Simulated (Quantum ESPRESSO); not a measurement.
# Thickness dependence of 2H-MoSSe, part 5 of 8

Aim: screening, gap and ionisation potential of 2H-MoSSe against the number of layers.

Quantum ESPRESSO 7.5; plane-wave DFT, PBE, GBRV ultrasoft pseudopotentials.

So far. Step 7 (Potential by pp.x, 1 layer): The slope in the vacuum is 0.100 eV/Å for an applied 0.10 V/Å, as it should be. Step 8 (Band structure, 1 layer: no field): Along this path the valence top lies at K and the conduction bottom at K.

### 10. Ground state, 1 layer: spin-orbit coupling

Spin-orbit coupling needs fully relativistic files and spinor wave functions.

Level of this step: plane-wave DFT, PBE, PseudoDojo fully relativistic norm-conserving pseudopotentials (Quantum ESPRESSO 7.5).

Contents of n1.soc.in:

```
&control
  prefix = 'n1.soc'
  outdir = './out'
  pseudo_dir = './pseudo'
  calculation = 'scf'
  tprnfor = .true.
/
&system
  ibrav = 0
  nat = 3
  ntyp = 3
  ecutwfc = 78
  ecutrho = 312
  occupations = 'smearing'
  smearing = 'fd'
  degauss = 0.004
  noncolin = .true.
  lspinorb = .true.
  nbnd = 44
/
&electrons
  conv_thr = 1e-07
  mixing_beta = 0.4
  electron_maxstep = 120
  mixing_mode = 'local-TF'
/
ATOMIC_SPECIES
  Se  78.9710  Se.dojo-fr-pbe-0.4-standard.upf
  Mo  95.9500  Mo.dojo-fr-pbe-0.4-standard.upf
  S   32.0600  S.dojo-fr-pbe-0.4-standard.upf
CELL_PARAMETERS angstrom
  3.21824304500000 0.00000000000000 0.00000000000000
  -1.60912152200000 2.78708023200000 0.00000000000000
  0.00000000000000 0.00000000000000 20.39307137800000
ATOMIC_POSITIONS crystal
  Se  0.333333333300 0.666666666700 0.420951816200
  Mo  0.000000000000 0.000000000000 0.504718729200
  S   0.333333333300 0.666666666700 0.579816111100
K_POINTS automatic
  12 12 1 0 0 0
```

The run is started by

```console
$ OMP_NUM_THREADS=1 mpirun -n 4 pw.x -nk 4 -in n1.soc.in > n1.soc.out
```

Output:

```text
[banner, memory and clock lines left out]
Program PWSCF v.7.5 starts
[citation notice left out]

[...]
Message from routine setup:
[...]
bravais-lattice index     =            0
     lattice parameter (alat)  =       6.0816  a.u.
     unit-cell volume          =    1234.3762 (a.u.)^3
     number of atoms/cell      =            3
     number of atomic types    =            3
     number of electrons       =        36.00
     number of Kohn-Sham states=           44
     kinetic-energy cutoff     =      78.0000  Ry
     charge density cutoff     =     312.0000  Ry
     scf convergence threshold =      1.0E-07
     mixing beta               =       0.4000
     number of iterations used =            8  local-TF  mixing
     Exchange-correlation= PBE
                           (   1   4   3   4   0   0   0)
     Non magnetic calculation with spin-orbit

[...]
PseudoPot. # 1 for Se read from file:
     ./pseudo/Se.dojo-fr-pbe-0.4-standard.upf
     Pseudo is Norm-conserving + core correction, Zval = 16.0
     Generated using ONCVPSP code by D. R. Hamann
     Using radial grid of 1214 points, 10 beta functions with:
                l(1) =   0
                l(2) =   0
                l(3) =   1
                l(4) =   1
                l(5) =   1
                l(6) =   1
                l(7) =   2
                l(8) =   2
                l(9) =   2
               l(10) =   2

     PseudoPot. # 2 for Mo read from file:
     ./pseudo/Mo.dojo-fr-pbe-0.4-standard.upf
     Pseudo is Norm-conserving + core correction, Zval = 14.0
     Generated using ONCVPSP code by D. R. Hamann
     Using radial grid of 1640 points, 10 beta functions with:
                l(1) =   0
                l(2) =   0
                l(3) =   1
                l(4) =   1
                l(5) =   1
                l(6) =   1
                l(7) =   2
                l(8) =   2
                l(9) =   2
               l(10) =   2

     PseudoPot. # 3 for S  read from file:
     ./pseudo/S.dojo-fr-pbe-0.4-standard.upf
     Pseudo is Norm-conserving + core correction, Zval =  6.0
     Generated using ONCVPSP code by D. R. Hamann
     Using radial grid of 1146 points, 10 beta functions with:
                l(1) =   0
                l(2) =   0
                l(3) =   1
                l(4) =   1
                l(5) =   1
                l(6) =   1
                l(7) =   2
                l(8) =   2
                l(9) =   2
               l(10) =   2

     atomic species   valence    mass     pseudopotential
     Se               16.00    78.97100     Se( 1.00)
     Mo               14.00    95.95000     Mo( 1.00)
     S                 6.00    32.06000     S ( 1.00)

      6 Sym. Ops. (no inversion) found

[...]
number of k points=    19  Fermi-Dirac smearing, width (Ry)=  0.0040
[...]
Dense  grid:   114817 G-vectors     FFT dimensions: (  36,  36, 225)

     Initial potential from superposition of free atoms

     starting charge      35.9985, renormalised to      36.0000

     negative rho (up, down):  3.527E-05 0.000E+00
     Starting wfcs are   46 randomized atomic wfcs

     per-process dynamical memory:   250.8 Mb

     Self-consistent Calculation

     iteration #  1     ecut=    78.00 Ry     beta= 0.40
     Davidson diagonalization with overlap
     ethr =  1.00E-02,  avg # of iterations =  2.8

     Threshold (ethr) on eigenvalues was too large:
     Diagonalizing with lowered threshold

     Davidson diagonalization with overlap
     ethr =  9.86E-04,  avg # of iterations =  2.0

     negative rho (up, down):  5.791E-07 0.000E+00

     total energy              =    -405.22533772 Ry
     estimated scf accuracy    <       0.36950064 Ry

     iteration #  2     ecut=    78.00 Ry     beta= 0.40
[...]
total energy              =    -405.20672435 Ry
     estimated scf accuracy    <       0.10604643 Ry

     iteration #  3     ecut=    78.00 Ry     beta= 0.40
[...]
total energy              =    -405.21647751 Ry
     estimated scf accuracy    <       0.02765216 Ry

     iteration #  4     ecut=    78.00 Ry     beta= 0.40
[...]
total energy              =    -405.21482371 Ry
     estimated scf accuracy    <       0.01700169 Ry

     iteration #  5     ecut=    78.00 Ry     beta= 0.40
[...]
total energy              =    -405.21750159 Ry
     estimated scf accuracy    <       0.00137891 Ry

     iteration #  6     ecut=    78.00 Ry     beta= 0.40
[...]
total energy              =    -405.21720478 Ry
     estimated scf accuracy    <       0.00154790 Ry

[...]
iteration # 12     ecut=    78.00 Ry     beta= 0.40
[...]
negative rho (up, down):  1.745E-04 0.000E+00

[...]
total energy              =    -405.21736022 Ry
     estimated scf accuracy    <       0.00000187 Ry

     iteration # 13     ecut=    78.00 Ry     beta= 0.40
[...]
negative rho (up, down):  1.114E-04 0.000E+00

[...]
total energy              =    -405.21736002 Ry
     estimated scf accuracy    <       0.00000109 Ry

     iteration # 14     ecut=    78.00 Ry     beta= 0.40
[...]
negative rho (up, down):  9.147E-05 0.000E+00

[...]
total energy              =    -405.21736026 Ry
     estimated scf accuracy    <       0.00000012 Ry

     iteration # 15     ecut=    78.00 Ry     beta= 0.40
[...]
End of self-consistent calculation

          k = 0.0000 0.0000 0.0000 ( 14419 PWs)   bands (ev):

   -61.0598 -61.0598 -48.2639 -48.2639 -48.2142 -48.2142 -47.3805 -47.3805
   -47.3380 -47.3380 -47.3165 -47.3165 -36.8052 -36.8052 -34.3798 -34.3798
   -34.2224 -34.2224 -14.5837 -14.5837 -13.2755 -13.2755  -5.8291  -5.8291
    -2.7437  -2.7437  -2.7064  -2.7064  -2.2744  -2.2744  -1.4971  -1.4971
    -1.3659  -1.3659  -0.3585  -0.3585   2.5431   2.5431   2.6383   2.6383
     2.8454   2.8454   3.0520   3.0520

          k = 0.0000 0.0962 0.0000 ( 14427 PWs)   bands (ev):

   -61.0577 -61.0577 -48.2638 -48.2638 -48.2143 -48.2141 -47.3802 -47.3802
   -47.3380 -47.3380 -47.3165 -47.3163 -36.8113 -36.8111 -34.3825 -34.3821
   -34.2374 -34.2373 -14.4848 -14.4801 -13.2300 -13.2206  -5.7142  -5.7054
    -3.0178  -2.9915  -2.6534  -2.6402  -2.5238  -2.3977  -1.6193  -1.5743
    -1.3845  -1.3004  -0.3988  -0.3753   2.3786   2.4152   2.5187   2.5232
     2.6688   2.6996   2.9017   2.9207

[...]
the Fermi energy is     0.5565 ev

!    total energy              =    -405.21736005 Ry
     estimated scf accuracy    <       0.00000005 Ry
     smearing contrib. (-TS)   =      -0.00000000 Ry
     internal energy E=F+TS    =    -405.21736005 Ry

     The total energy is F=E-TS. E is the sum of the following terms:
     one-electron contribution =   -2146.46224156 Ry
     hartree contribution      =    1070.74511109 Ry
     xc contribution           =     -75.44915949 Ry
     ewald contribution        =     745.94892991 Ry

     convergence has been achieved in  15 iterations

     Forces acting on atoms (cartesian axes, Ry/au):

     atom    1 type  1   force =     0.00000000    0.00000000   -0.00657251
     atom    2 type  2   force =     0.00000000    0.00000000    0.00065518
     atom    3 type  3   force =     0.00000000    0.00000000    0.00591733

     Total force =     0.008868     Total SCF correction =     0.000700

[...]
```

Wall time 3.2 min (4 MPI ranks of Arm Neoverse V1, shared host); peak memory 1.6 GiB; 13 min of CPU time.

Numbers from this step:

```
free energy                          : -5513.2630 eV
Fermi energy                         : 0.5565 eV
valence top, on the run's zero       : -0.2005 eV
conduction bottom, on the run's zero : 1.373 eV
gap by band count                    : 1.573 eV
```

### 11. Potential by pp.x, 1 layer

Contents of n1.soc.pot.in:

```
&inputpp
  prefix = 'n1.soc'
  outdir = './out'
  filplot = 'n1.soc.pot.dat'
  plot_num = 11
/
```

The run is started by

```console
$ OMP_NUM_THREADS=1 mpirun -n 4 pp.x -in n1.soc.pot.in > n1.soc.pot.out
```

Output:

```text
[banner, memory and clock lines left out]
Program POST-PROC v.7.5 starts
[citation notice left out]

[...]
./out/n1.soc.save/

[...]
Calling punch_plot, plot_num =  11
     Writing data to file  n1.soc.pot.dat
     Message from routine chdens:
     namelist plot not found or invalid, exiting
```

It took 0.98 s on 4 MPI ranks; peak memory 0.1 GiB; 3.6 s of CPU time.

Numbers from this step:

| Item | Value |
| --- | --- |
| potential in the middle of the vacuum, over the valence top | 5.540 eV |

Electrostatic potential energy of an electron; zero at the highest filled level of the SCF mesh. Table of potential energy, planar mean by z:

z (Å), potential energy, planar mean (eV) and a bar from the least value:
```
      0.0        5.5 ##############################
      0.5        5.5 ##############################
      1.0        5.5 ##############################
      1.5        5.5 ##############################
      2.0        5.4 ##############################
      2.5        5.4 ##############################
      3.0        5.4 ##############################
      3.5        5.4 ##############################
      4.0        5.3 ##############################
      4.5        5.3 ##############################
      5.0        5.3 ##############################
      5.5        5.3 #############################
      6.0        5.2 #############################
      6.5        5.1 #############################
      7.0        4.7 #############################
      7.5        3.0 ###########################
      8.0       -4.2 #####################
      8.5      -13.6 ############
      9.0       -9.3 ################
      9.5       -5.4 ###################
     10.0      -22.3 ####
     10.5      -26.2 
     11.0       -7.1 ##################
     11.5       -9.9 ###############
     12.0      -11.2 ##############
     12.5        0.0 #########################
     13.0        4.7 #############################
     13.5        5.6 ##############################
     14.0        5.8 ##############################
     14.5        5.8 ##############################
     15.0        5.8 ##############################
     15.5        5.8 ##############################
     16.0        5.8 ##############################
     16.5        5.7 ##############################
     17.0        5.7 ##############################
     17.5        5.7 ##############################
     18.0        5.7 ##############################
     18.5        5.6 ##############################
     19.0        5.6 ##############################
     19.5        5.6 ##############################
     20.0        5.6 ##############################
```

### 12. Bands along a path, 1 layer: spin-orbit coupling

Contents of n1.soc.bands.in:

```
&control
  prefix = 'n1.soc.bands'
  outdir = './out'
  pseudo_dir = './pseudo'
  calculation = 'bands'
/
&system
  ibrav = 0
  nat = 3
  ntyp = 3
  ecutwfc = 78
  ecutrho = 312
  occupations = 'smearing'
  smearing = 'fd'
  degauss = 0.004
  noncolin = .true.
  lspinorb = .true.
  nbnd = 44
/
&electrons
  conv_thr = 1e-07
  mixing_beta = 0.4
  electron_maxstep = 120
  mixing_mode = 'local-TF'
/
ATOMIC_SPECIES
  Se  78.9710  Se.dojo-fr-pbe-0.4-standard.upf
  Mo  95.9500  Mo.dojo-fr-pbe-0.4-standard.upf
  S   32.0600  S.dojo-fr-pbe-0.4-standard.upf
CELL_PARAMETERS angstrom
  3.21824304500000 0.00000000000000 0.00000000000000
  -1.60912152200000 2.78708023200000 0.00000000000000
  0.00000000000000 0.00000000000000 20.39307137800000
ATOMIC_POSITIONS crystal
  Se  0.333333333300 0.666666666700 0.420951816200
  Mo  0.000000000000 0.000000000000 0.504718729200
  S   0.333333333300 0.666666666700 0.579816111100
K_POINTS crystal_b
4
  0.0000000000 0.0000000000 0.0000000000 12
  0.5000000000 0.0000000000 0.0000000000 12
  0.3333333333 0.3333333333 0.0000000000 12
  0.0000000000 0.0000000000 0.0000000000 1
```

The run is started by

```console
$ cp -r out/n1.soc.save out/n1.soc.bands.save
$ cp out/n1.soc.xml out/n1.soc.bands.xml
$ OMP_NUM_THREADS=1 mpirun -n 4 pw.x -nk 4 -in n1.soc.bands.in > n1.soc.bands.out
```

Output:

```text
[banner, memory and clock lines left out]
Program PWSCF v.7.5 starts
[citation notice left out]

[...]
Message from routine setup:
[...]
bravais-lattice index     =            0
     lattice parameter (alat)  =       6.0816  a.u.
     unit-cell volume          =    1234.3762 (a.u.)^3
     number of atoms/cell      =            3
     number of atomic types    =            3
     number of electrons       =        36.00
     number of Kohn-Sham states=           44
     kinetic-energy cutoff     =      78.0000  Ry
     charge density cutoff     =     312.0000  Ry
     Exchange-correlation= PBE
                           (   1   4   3   4   0   0   0)
     Non magnetic calculation with spin-orbit

[...]
PseudoPot. # 1 for Se read from file:
     ./pseudo/Se.dojo-fr-pbe-0.4-standard.upf
     Pseudo is Norm-conserving + core correction, Zval = 16.0
     Generated using ONCVPSP code by D. R. Hamann
     Using radial grid of 1214 points, 10 beta functions with:
                l(1) =   0
                l(2) =   0
                l(3) =   1
                l(4) =   1
                l(5) =   1
                l(6) =   1
                l(7) =   2
                l(8) =   2
                l(9) =   2
               l(10) =   2

     PseudoPot. # 2 for Mo read from file:
     ./pseudo/Mo.dojo-fr-pbe-0.4-standard.upf
     Pseudo is Norm-conserving + core correction, Zval = 14.0
     Generated using ONCVPSP code by D. R. Hamann
     Using radial grid of 1640 points, 10 beta functions with:
                l(1) =   0
                l(2) =   0
                l(3) =   1
                l(4) =   1
                l(5) =   1
                l(6) =   1
                l(7) =   2
                l(8) =   2
                l(9) =   2
               l(10) =   2

     PseudoPot. # 3 for S  read from file:
     ./pseudo/S.dojo-fr-pbe-0.4-standard.upf
     Pseudo is Norm-conserving + core correction, Zval =  6.0
     Generated using ONCVPSP code by D. R. Hamann
     Using radial grid of 1146 points, 10 beta functions with:
                l(1) =   0
                l(2) =   0
                l(3) =   1
                l(4) =   1
                l(5) =   1
                l(6) =   1
                l(7) =   2
                l(8) =   2
                l(9) =   2
               l(10) =   2

     atomic species   valence    mass     pseudopotential
     Se               16.00    78.97100     Se( 1.00)
     Mo               14.00    95.95000     Mo( 1.00)
     S                 6.00    32.06000     S ( 1.00)

      6 Sym. Ops. (no inversion) found

[...]
number of k points=    37  Fermi-Dirac smearing, width (Ry)=  0.0040
[...]
Dense  grid:   114817 G-vectors     FFT dimensions: (  36,  36, 225)

     The potential is recalculated from file :
     ./out/n1.soc.bands.save/charge-density

     Starting wfcs are   46 randomized atomic wfcs

     Band Structure Calculation
     Davidson diagonalization with overlap

     ethr =  2.78E-10,  avg # of iterations = 25.2

     End of band structure calculation

          k = 0.0000 0.0000 0.0000 ( 14419 PWs)   bands (ev):

   -61.0583 -61.0583 -48.2627 -48.2627 -48.2130 -48.2130 -47.3792 -47.3792
   -47.3368 -47.3368 -47.3153 -47.3153 -36.8036 -36.8036 -34.3782 -34.3782
   -34.2208 -34.2208 -14.5817 -14.5817 -13.2740 -13.2740  -5.8275  -5.8275
    -2.7418  -2.7418  -2.7046  -2.7046  -2.2729  -2.2729  -1.4953  -1.4953
    -1.3640  -1.3640  -0.3572  -0.3572   2.5446   2.5446   2.6398   2.6398
     2.8471   2.8471   3.0538   3.0538

          k = 0.0417 0.0241 0.0000 ( 14419 PWs)   bands (ev):

   -61.0578 -61.0578 -48.2627 -48.2627 -48.2130 -48.2130 -47.3792 -47.3791
   -47.3368 -47.3368 -47.3153 -47.3152 -36.8052 -36.8051 -34.3789 -34.3787
   -34.2247 -34.2247 -14.5574 -14.5550 -13.2637 -13.2589  -5.7991  -5.7949
    -2.8135  -2.7957  -2.7040  -2.6930  -2.3649  -2.2731  -1.5458  -1.4825
    -1.3723  -1.3497  -0.3692  -0.3555   2.5125   2.5293   2.6377   2.6477
     2.7670   2.7673   2.9843   2.9879

[...]
```

Wall time 2.7 min (4 MPI ranks); peak memory 0.92 GiB.

This step gave:

```
valence top, on the run's zero       : -0.1987 eV
conduction bottom, on the run's zero : 1.375 eV
```

Band numbers count within the set of bands kept for display. Electronic bands along the path, in eV, zero at the highest filled level of the SCF mesh; v1 is the highest filled band, c1 the lowest empty one:

| point | v4 | v3 | v2 | v1 | c1 | c2 | c3 | c4 |
| --- | --- | --- | --- | --- | --- | --- | --- | --- |
| Γ | -1.16 | -1.16 | -0.16 | -0.16 | 2.75 | 2.75 | 2.84 | 2.84 |
| halfway | -1.42 | -1.39 | -0.77 | -0.76 | 1.83 | 1.86 | 2.31 | 2.31 |
| M | -0.80 | -0.80 | -0.69 | -0.69 | 2.09 | 2.09 | 2.50 | 2.50 |
| halfway | -2.00 | -1.99 | -0.38 | -0.25 | 1.95 | 1.99 | 2.73 | 2.85 |
| K | -2.24 | -2.22 | -0.17 | 0.00 | 1.58 | 1.59 | 2.73 | 2.74 |
| halfway | -1.31 | -1.19 | -0.71 | -0.65 | 1.63 | 1.64 | 2.26 | 2.31 |
| Γ | -1.16 | -1.16 | -0.16 | -0.16 | 2.75 | 2.75 | 2.84 | 2.84 |

Along this path the valence top lies at K and the conduction bottom at K.

(Continued in part 6 of 8.)

[Logs are printed without paths, hosts, clocks, repeated set-up lines and the standing remarks that a program may print on its own settings, such as how far it seeks lower states.]

[Hosts, paths, dates, database ids (printed as entryN), source tags and the programs' standing remarks are cut or masked in the printed files.]

[Maps of the electrostatic potential energy from the unnamed code leave out the sawtooth potential of an applied field or a dipole correction, so their vacuum need not be flat; planar profiles and work functions include it.]
